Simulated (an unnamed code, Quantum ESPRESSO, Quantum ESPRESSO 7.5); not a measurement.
**Complex bands of ZrO2, fluorite type, lattice constant set to 4.767 Å**

Wanted: the complex band structure of ZrO2, fluorite type, lattice constant set to 4.767 Å, as for a tunnel barrier.

Calculated with Quantum ESPRESSO 7.5; plane-wave DFT, LDA, GBRV ultrasoft pseudopotentials (cross-check by the unnamed code with PAW datasets).

Report form: the programs' logs are mostly left out.

## Step 1: Starting point

The structure is cubic, space group Fm-3m (No. 225). Conventional cell: a = 4.767 Å, b = 4.767 Å, c = 4.767 Å, α = 90.00°, β = 90.00°, γ = 90.00°. Nearest to Zr lie 8 O at 2.06 Å. Nearest to O lie 4 Zr at 2.06 Å. Farther neighbours and most contacts between anions are not listed.

## Step 2: Ground state

pwcond needs a cell whose third axis lies along the current and stands perpendicular to the other two.

The input, scf.in:

```
&control
  prefix = 'scf'
  outdir = './out'
  pseudo_dir = './pseudo'
  calculation = 'scf'
  tprnfor = .true.
/
&system
  ibrav = 0
  nat = 6
  ntyp = 2
  ecutwfc = 40
  ecutrho = 200
  occupations = 'fixed'
  nbnd = 28
/
&electrons
  conv_thr = 1e-09
  mixing_beta = 0.6
  electron_maxstep = 120
/
ATOMIC_SPECIES
  Zr  91.2240  zr_lda_v1.uspp.F.UPF
  O   15.9990  o_lda_v1.2.uspp.F.UPF
CELL_PARAMETERS angstrom
  3.37077802591627 0.00000000000000 0.00000000000000
  0.00000000000000 3.37077802591627 0.00000000000000
  0.00000000000000 0.00000000000000 4.76700000000000
ATOMIC_POSITIONS crystal
  Zr  0.000000000000 0.000000000000 0.000000000000
  O   0.500000000000 0.000000000000 0.250000000000
  O   0.000000000000 0.500000000000 0.250000000000
  Zr  0.500000000000 0.500000000000 0.500000000000
  O   0.500000000000 0.000000000000 0.750000000000
  O   0.000000000000 0.500000000000 0.750000000000
K_POINTS automatic
  8 8 6 0 0 0
```

Started as:

```bash
$ OMP_NUM_THREADS=1 mpirun -n 2 pw.x -nk 2 -in scf.in > scf.out
```

Hardware: 2 MPI ranks of Arm Neoverse N1, shared host.

Read from the output:

| Property | Result |
| --- | --- |
| free energy | -4470.8738 eV |
| valence top, on the run's zero | 15.41 eV |
| conduction bottom, on the run's zero | 19.15 eV |
| gap by band count | 3.739 eV |

The run needed 11 iterations to bring the estimated error under 1e-09 Ry.

## Step 3: Complex band structure

ikind = 0 solves one period of the crystal for all kz, real and complex, at each energy and k across. ewind and epsproj trim the two-dimensional plane-wave basis; nz1 sets the subslabs.

The input, cbs.in:

```
&inputcond
  outdir = './out'
  prefixl = 'scf'
  band_file = 'cbs'
  ikind = 0
  ewind = 4.0
  epsproj = 1e-05
  nz1 = 7
  energy0 = 6.9
  denergy = -0.23
/
4
  0.00000000 0.00000000 1.00000000
  0.50000000 0.00000000 1.00000000
  0.50000000 0.50000000 1.00000000
  0.25000000 0.00000000 1.00000000
40
```

Started as:

```bash
$ OMP_NUM_THREADS=1 mpirun -n 2 pwcond.x -in cbs.in > cbs.out
```

Hardware: 2 MPI ranks.

Numbers from this step:

```
peak of the smallest κ at the zone centre : 0.262 Å⁻¹
energy of the peak at the zone centre     : 1.84 eV
peak of the smallest κ at (1/2, 0)        : 0.45 Å⁻¹
peak of the smallest κ at (1/2, 1/2)      : 0.527 Å⁻¹
peak of the smallest κ at (1/4, 0)        : 0.325 Å⁻¹
```

K across = (0, 0) in the cell's reciprocal vectors; values within 0.0025 1/Å of each other count once, columns are sorted by size at each energy, a dash where no further value was kept. Table of Im kz of the slowest decaying states by energy, zero at the highest filled level of the SCF mesh:

```tsv
energy (eV)	decay 1 (Å⁻¹)	decay 2 (Å⁻¹)	decay 3 (Å⁻¹)
-2.07	0.128	0.787	0.991
-1.84	0.028	0.744	0.979
-1.38	0.635	0.956	1.19
-1.15	0.56	0.943	1.17
-0.92	0.454	0.93	1.16
-0.46	0.093	0.113	0.902
-0.23	0.141	0.319	0.887
0.00	0.012	0.173	0.406
0.46	0.177	0.216	0.507
0.69	0.213	0.231	0.542
0.92	0.241	0.57	0.802
1.38	0.257	0.285	0.613
1.61	0.261	0.302	0.63
1.84	0.262	0.317	0.645
2.30	0.256	0.341	0.663
2.53	0.248	0.35	0.634
2.99	0.217	0.364	0.565
3.22	0.191	0.37	0.473
3.45	0.151	0.356	0.373
3.91	0.356	0.377	0.677
4.14	0.26	0.378	0.649
4.37	0.038	0.377	0.622
4.83	0.371	0.569	0.698
5.06	0.043	0.366	0.543
5.29	0.202	0.36	0.519
5.75	0.038	0.314	0.343
5.98	0.239	0.331	0.347
6.21	0.318	0.327	0.371
6.67	0.283	0.366	0.403
6.90	0.26	0.335	0.414
```

K across = (0, 0) in the cell's reciprocal vectors. Table of Re kz of states that move upwards by energy, zero at the highest filled level of the SCF mesh:

```tsv
energy (eV)	channel 1 (Å⁻¹)	channel 2 (Å⁻¹)	channel 3 (Å⁻¹)	channel 4 (Å⁻¹)
-2.07	-0.445	-0.322	-	-
-1.61	-0.380	-0.255	0.148	0.148
-1.38	-0.347	-0.219	0.232	0.232
-0.92	-0.274	-0.131	0.404	0.404
-0.69	-0.234	-0.0611	0.520	0.520
-0.23	-0.130	-	-	-
0.00	-	-	-	-
0.46	-	-	-	-
0.69	-	-	-	-
1.15	-	-	-	-
1.61	-	-	-	-
1.84	-	-	-	-
2.30	-	-	-	-
2.53	-	-	-	-
2.99	-	-	-	-
3.22	-	-	-	-
3.68	-	-	-	-
4.14	0.215	0.435	-	-
4.37	0.289	0.553	-	-
4.83	-0.564	0.425	0.459	-
5.06	-0.468	-	-	-
5.52	-0.249	-	-	-
5.75	-	-	-	-
6.21	-	-	-	-
6.44	-	-	-	-
6.90	-	-	-	-
```

K across = (1/2, 0) in the cell's reciprocal vectors; values within 0.0025 1/Å of each other count once, columns are sorted by size at each energy, a dash where no further value was kept. The Im kz of the slowest decaying states by energy, zero at the highest filled level of the SCF mesh:

```tsv
energy (eV)	decay 1 (Å⁻¹)	decay 2 (Å⁻¹)	decay 3 (Å⁻¹)
-2.07	0.122	0.257	1.08
-1.84	0.068	0.35	1.07
-1.61	0.15	0.415	1.06
-1.38	0.228	0.464	1.05
-1.15	0.279	0.503	1.03
-0.92	0.317	0.535	1.02
-0.69	0.347	0.562	1.01
-0.46	0.097	0.371	0.585
-0.23	0.222	0.391	0.603
0.00	0.291	0.408	0.618
0.46	0.383	0.431	0.64
0.69	0.417	0.439	0.646
0.92	0.445	0.651	0.921
1.15	0.449	0.468	0.653
1.38	0.45	0.489	0.653
1.61	0.45	0.506	0.651
1.84	0.448	0.52	0.648
2.07	0.443	0.53	0.644
2.30	0.437	0.536	0.639
2.53	0.429	0.537	0.636
2.76	0.417	0.531	0.635
2.99	0.404	0.517	0.636
3.22	0.387	0.495	0.639
3.45	0.366	0.464	0.644
3.68	0.34	0.421	0.649
3.91	0.308	0.361	0.655
4.14	0.264	0.653	0.661
4.37	0.207	0.611	0.667
4.83	0.403	0.68	1.60
5.06	0.448	0.686	1.58
5.29	0.467	0.693	1.57
5.52	0.474	0.701	1.55
5.75	0.081	0.473	0.708
5.98	0.206	0.466	0.716
6.21	0.272	0.453	0.725
6.44	0.319	0.435	0.734
6.67	0.355	0.412	0.744
6.90	0.383	0.754	1.46
```

K across = (1/2, 1/2) in the cell's reciprocal vectors; values within 0.0025 1/Å of each other count once, columns are sorted by size at each energy, a dash where no further value was kept. Im kz of the slowest decaying states against energy, zero at the highest filled level of the SCF mesh:

```tsv
energy (eV)	decay 1 (Å⁻¹)	decay 2 (Å⁻¹)	decay 3 (Å⁻¹)
-2.07	0.382	0.468	0.474
-1.84	0.079	0.12	0.406
-1.61	0.178	0.192	0.279
-1.38	0.367	0.37	0.385
-1.15	0.417	0.459	1.49
-0.92	0.419	0.475	0.517
-0.69	0.383	0.386	0.487
-0.46	0.293	0.299	0.497
-0.23	0.506	0.638	1.41
0.00	0.029	0.513	0.668
0.46	0.48	0.484	0.523
0.69	0.526	0.558	0.561
0.92	0.527	0.616	0.619
1.15	0.527	0.661	0.774
1.38	0.526	0.698	0.79
1.61	0.522	0.728	0.804
1.84	0.517	0.753	0.816
2.07	0.51	0.774	0.828
2.30	0.501	0.792	0.839
2.53	0.489	0.807	0.848
2.76	0.474	0.82	0.857
2.99	0.456	0.83	0.865
3.22	0.432	0.839	0.872
3.45	0.402	0.845	0.879
3.68	0.363	0.85	-
3.91	0.311	0.854	0.885
4.14	0.232	0.846	0.855
4.37	0.042	0.804	0.856
4.83	0.712	0.853	0.904
5.06	0.658	0.849	0.907
5.29	0.064	0.592	0.845
5.52	0.025	0.497	0.838
5.75	0.144	0.831	0.91
5.98	0.392	0.822	0.91
6.21	0.466	0.811	0.898
6.44	0.513	0.799	0.862
6.67	0.547	0.784	0.822
6.90	0.573	0.768	0.777
```

K across = (1/4, 0) in the cell's reciprocal vectors; values within 0.0025 1/Å of each other count once, columns are sorted by size at each energy, a dash where no further value was kept. Table of Im kz of the slowest decaying states by energy, zero at the highest filled level of the SCF mesh:

```tsv
energy (eV)	decay 1 (Å⁻¹)	decay 2 (Å⁻¹)	decay 3 (Å⁻¹)
-2.07	0.25	0.281	0.619
-1.84	0.597	1.50	1.85
-1.38	0.351	0.57	1.46
-1.15	0.121	0.29	0.649
-0.92	0.236	0.416	0.686
-0.46	0.348	0.526	0.732
-0.23	0.128	0.383	0.558
0.00	0.177	0.191	0.411
0.46	0.239	0.266	0.452
0.69	0.261	0.293	0.467
0.92	0.278	0.315	0.479
1.38	0.304	0.349	0.495
1.61	0.313	0.363	0.499
1.84	0.319	0.373	0.502
2.30	0.325	0.389	0.5
2.53	0.323	0.393	0.496
2.99	0.311	0.396	0.48
3.22	0.299	0.393	0.468
3.45	0.281	0.388	0.452
3.91	0.215	0.362	0.403
4.14	0.147	0.337	0.365
4.37	0.292	0.307	0.569
4.83	0.523	0.71	0.76
5.06	0.406	0.525	0.692
5.29	0.205	0.547	0.67
5.75	0.312	0.594	0.611
5.98	0.182	0.331	0.574
6.21	0.25	0.339	0.536
6.67	0.327	0.33	0.469
6.90	0.315	0.351	0.438
```

## Step 4: Complex band structure, with nz1 = 1

A sensitivity test on the input.

cbs.w.in is the input of step 3 with these lines changed:

```diff
@@ -3,3 +3,3 @@
   prefixl = 'scf'
-  band_file = 'cbs'
+  band_file = 'cbs.w'
   ikind = 0
@@ -7,3 +7,3 @@
   epsproj = 1e-05
-  nz1 = 7
+  nz1 = 1
   energy0 = 6.9
```

Started as:

```bash
$ OMP_NUM_THREADS=1 mpirun -n 2 pwcond.x -in cbs.w.in > cbs.w.out
```

The changed values were drawn from a wide range, not chosen for quality; the comparison shows what they did here together.

Beside the run it was changed from:

```tsv
quantity	this run	unchanged run	difference
peak of the smallest κ at the zone centre (Å⁻¹)	0.254	0.262	-0.0080
peak of the smallest κ at (1/2, 0) (Å⁻¹)	0.447	0.45	-0.0030
peak of the smallest κ at (1/2, 1/2) (Å⁻¹)	0.521	0.527	-0.0060
```

The physical values in this table move by up to 3.1 %.

## Step 5: Cross-check with the unnamed code

As a check, the same structure is run in the unnamed code.

Level of this step: plane-wave DFT, LDA, unnamed-code PAW (unnamed code).

The input, input.yaml:

```yaml
crystal:
  lattice:
    - [3.3707780259, 0.0, 0.0]
    - [0.0, 3.3707780259, 0.0]
    - [0.0, 0.0, 4.767]
  atoms:
    - { symbol: Zr, position: [0.0, 0.0, 0.0] }
    - { symbol: O, position: [0.5, 0.0, 0.25] }
    - { symbol: O, position: [0.0, 0.5, 0.25] }
    - { symbol: Zr, position: [0.5, 0.5, 0.5] }
    - { symbol: O, position: [0.5, 0.0, 0.75] }
    - { symbol: O, position: [0.0, 0.5, 0.75] }
kpoints:
  mp_grid: { grid: [8, 8, 6] }
hamiltonian:
  xc: lda
scf:
  occupations: { method: fixed }
  convergence: { dr2_threshold: 1.0e-09 }
output:
  transmission:
    leads: [[0, 0]]
    kpoints: [[0, 0], [0.5, 0], [0.5, 0.5], [0.25, 0]]
    e_range: [-2.07, 6.9]
    de: 0.23
```

Started as:

```bash
$ dft run input.yaml --threads 2 --pin off --max-ram 4096MiB --backend cpu --events-out ev --progress --plain --runs-dir out
```

Run time: 35 s. Hardware: 2 threads; peak memory 0.37 GiB.

This step gave:

```
free energy                                      : -10385.5799 eV
gap by band count                                : 3.735 eV
symmetry operations                              : 32
slowest decay at the grid energy nearest mid-gap : 0.2622 Å⁻¹
peak of the smallest κ at the zone centre        : 0.2622 Å⁻¹
peak of the smallest κ at (1/2, 0)               : 0.4501 Å⁻¹
peak of the smallest κ at (1/2, 1/2)             : 0.5275 Å⁻¹
peak of the smallest κ at (1/4, 0)               : 0.3244 Å⁻¹
valence top, on the run's zero                   : 15.29 eV
```

K across = (0, 0) in the cell's reciprocal vectors; values within 0.0025 1/Å of each other count once, columns are sorted by size at each energy, a dash where no further value was kept. Im kz of the slowest decaying states against energy, zero at the highest filled level of the SCF mesh:

```tsv
energy (eV)	decay 1 (Å⁻¹)	decay 2 (Å⁻¹)	decay 3 (Å⁻¹)
-2.07	0.127	0.787	0.991
-1.61	0.694	0.968	1.21
-1.15	0.559	0.944	1.17
-0.69	0.246	0.917	1.14
-0.46	0.0923	0.120	0.903
0.00	0.0116	0.173	0.407
0.46	0.177	0.216	0.508
0.92	0.241	0.571	0.803
1.38	0.257	0.285	0.614
1.84	0.262	0.317	0.645
2.30	0.256	0.341	0.664
2.53	0.248	0.350	0.635
2.99	0.217	0.364	0.564
3.45	0.150	0.355	0.373
3.91	0.357	0.377	0.676
4.37	0.0493	0.376	0.622
4.83	0.370	0.568	0.699
5.29	0.203	0.359	0.518
5.52	0.270	0.351	0.494
5.98	0.244	0.330	0.347
6.44	0.300	0.390	0.394
6.90	0.258	0.334	0.414
```

K across = (0, 0) in the cell's reciprocal vectors. Re kz of states that move upwards against energy, zero at the highest filled level of the SCF mesh:

```tsv
energy (eV)	channel 1 (Å⁻¹)	channel 2 (Å⁻¹)	channel 3 (Å⁻¹)	channel 4 (Å⁻¹)
-2.07	-0.445	-0.323	-	-
-1.61	-0.380	-0.256	0.149	0.149
-1.15	-0.311	-0.179	0.314	0.314
-0.69	-0.234	-0.0619	0.522	0.522
-0.23	-0.130	-	-	-
0.00	-	-	-	-
0.23	-	-	-	-
0.69	-	-	-	-
1.15	-	-	-	-
1.61	-	-	-	-
2.07	-	-	-	-
2.53	-	-	-	-
2.76	-	-	-	-
3.22	-	-	-	-
3.68	-	-	-	-
4.14	0.215	0.437	-	-
4.60	0.276	0.367	0.659	-
5.06	-0.466	-	-	-
5.52	-0.245	-	-	-
5.98	-	-	-	-
6.44	-	-	-	-
6.90	-	-	-	-
```

K across = (1/2, 0) in the cell's reciprocal vectors; values within 0.0025 1/Å of each other count once, columns are sorted by size at each energy, a dash where no further value was kept. The Im kz of the slowest decaying states by energy, zero at the highest filled level of the SCF mesh:

```tsv
energy (eV)	decay 1 (Å⁻¹)	decay 2 (Å⁻¹)	decay 3 (Å⁻¹)
-2.07	0.123	0.256	1.08
-1.84	0.0707	0.350	1.07
-1.38	0.226	0.464	1.04
-1.15	0.278	0.503	1.03
-0.92	0.316	0.536	1.02
-0.46	0.0950	0.371	0.585
-0.23	0.221	0.391	0.603
0.00	0.291	0.407	0.619
0.46	0.383	0.431	0.640
0.69	0.417	0.439	0.647
0.92	0.445	0.651	0.920
1.38	0.450	0.489	0.653
1.61	0.450	0.506	0.651
1.84	0.448	0.520	0.648
2.30	0.437	0.537	0.639
2.53	0.428	0.537	0.636
2.99	0.403	0.517	0.636
3.22	0.386	0.495	0.640
3.45	0.365	0.464	0.645
3.91	0.307	0.360	0.656
4.14	0.262	0.265	0.651
4.37	0.205	0.610	0.668
4.83	0.403	0.681	-
5.06	0.448	0.688	-
5.29	0.467	0.694	-
5.75	0.0859	0.472	0.710
5.98	0.208	0.465	0.718
6.21	0.273	0.452	0.727
6.67	0.356	0.411	0.746
6.90	0.382	0.385	0.756
```

K across = (1/2, 1/2) in the cell's reciprocal vectors; values within 0.0025 1/Å of each other count once, columns are sorted by size at each energy, a dash where no further value was kept. The Im kz of the slowest decaying states by energy, zero at the highest filled level of the SCF mesh:

```tsv
energy (eV)	decay 1 (Å⁻¹)	decay 2 (Å⁻¹)	decay 3 (Å⁻¹)
-2.07	0.381	0.470	-
-1.84	0.0912	0.406	-
-1.38	0.370	0.385	0.445
-1.15	0.418	0.459	1.49
-0.92	0.420	0.475	0.517
-0.46	0.295	0.497	0.605
-0.23	0.506	0.639	1.41
0.00	0.0207	0.513	0.669
0.46	0.485	0.523	0.718
0.69	0.526	0.562	0.739
0.92	0.527	0.619	0.758
1.38	0.526	0.700	0.791
1.61	0.523	0.731	0.805
1.84	0.518	0.756	0.817
2.30	0.502	0.794	0.840
2.53	0.490	0.809	0.849
2.99	0.456	0.832	0.866
3.22	0.433	0.840	0.873
3.45	0.403	0.847	0.880
3.91	0.311	0.855	0.884
4.14	0.232	0.845	0.857
4.37	0.0442	0.803	0.858
4.83	0.711	0.855	0.905
5.06	0.656	0.851	0.908
5.29	0.0658	0.589	0.846
5.75	0.178	0.832	0.911
5.98	0.395	0.823	0.911
6.21	0.468	0.812	0.896
6.67	0.548	0.785	0.820
6.90	0.574	0.769	0.774
```

K across = (1/4, 0) in the cell's reciprocal vectors; values within 0.0025 1/Å of each other count once, columns are sorted by size at each energy, a dash where no further value was kept. The Im kz of the slowest decaying states by energy, zero at the highest filled level of the SCF mesh:

```tsv
energy (eV)	decay 1 (Å⁻¹)	decay 2 (Å⁻¹)	decay 3 (Å⁻¹)
-2.07	0.252	0.283	0.620
-1.84	0.597	1.50	-
-1.61	0.00757	0.558	1.48
-1.38	0.353	0.573	1.46
-1.15	0.118	0.287	0.650
-0.92	0.235	0.415	0.687
-0.69	0.301	0.481	0.713
-0.46	0.347	0.525	0.733
-0.23	0.127	0.130	0.382
0.00	0.176	0.191	0.411
0.46	0.239	0.266	0.452
0.69	0.260	0.293	0.467
0.92	0.278	0.315	0.479
1.15	0.292	0.334	0.488
1.38	0.304	0.349	0.495
1.61	0.313	0.362	0.499
1.84	0.319	0.373	0.502
2.07	0.323	0.382	0.502
2.30	0.324	0.388	0.500
2.53	0.323	0.393	0.496
2.76	0.319	0.395	0.489
2.99	0.311	0.396	0.480
3.22	0.299	0.393	0.468
3.45	0.281	0.388	0.452
3.68	0.254	0.378	0.430
3.91	0.214	0.362	0.402
4.14	0.146	0.337	0.364
4.37	0.291	0.306	0.569
4.83	0.522	0.711	0.759
5.06	0.411	0.524	0.693
5.29	0.207	0.546	0.672
5.52	0.277	0.570	0.646
5.75	0.313	0.592	0.614
5.98	0.185	0.331	0.577
6.21	0.251	0.339	0.538
6.44	0.295	0.339	0.503
6.67	0.328	0.331	0.470
6.90	0.315	0.352	0.439
```

## Step 6: Worked from the printed numbers

T falls as exp(−2κd). With κ = 0.262 1/Å, 10 Å of barrier pass exp(−2 × 0.262 × 10) = 0.0053 of that channel, interfaces aside.

## Step 7: What came out

```
gap on the SCF mesh                                                  : 3.74 eV
smallest κ at mid-gap among the four k points, at the zone centre    : 0.262 Å⁻¹
peak of the smallest κ in the stop band at the zone centre           : 0.262 Å⁻¹
peak of the smallest κ in the stop band at (1/2, 0)                  : 0.450 Å⁻¹
peak of the smallest κ in the stop band at (1/2, 1/2)                : 0.527 Å⁻¹
peak of the smallest κ in the stop band at (1/4, 0)                  : 0.325 Å⁻¹
energy of the peak at the zone centre, over the highest filled level : 1.84 eV
peak at the zone centre by unnamed                                   : 0.262 Å⁻¹
```

With a gap of 3.74 eV on the mesh, the smallest κ at mid-gap among the four k points, at the zone centre is 0.262 Å⁻¹ (LDA, GBRV ultrasoft). For a barrier with the Fermi level at mid-gap the slowest state found, at the zone centre, loses a factor of ten in probability every 4.4 Å or so. Stop bands away from the zone centre are mostly wider than the gap, so their peaks can lie above the conduction bottom. At the zone centre pwcond's peak is 0.262 and the unnamed code's 0.262 1/Å, 0 % apart. The cell is the a/√2 one, turned by 45°, with two primitive cells, so X along [001] folds onto kz = 0. A semilocal gap is too small, often by a third to a half and by more in narrow-gap crystals, so real barriers decay faster. Spin-orbit coupling is left out; depending on the atoms that carry the levels of interest, it can split and shift them by tens to hundreds of meV.

[Logs are printed without paths, hosts, clocks, repeated set-up lines and the standing remarks that a program may print on its own settings, such as how far it seeks lower states.]

[Hosts, paths, dates, database ids (printed as entryN), source tags and the programs' standing remarks are cut or masked in the printed files.]

[Maps of the electrostatic potential energy from the unnamed code leave out the sawtooth potential of an applied field or a dipole correction, so their vacuum need not be flat; planar profiles and work functions include it.]
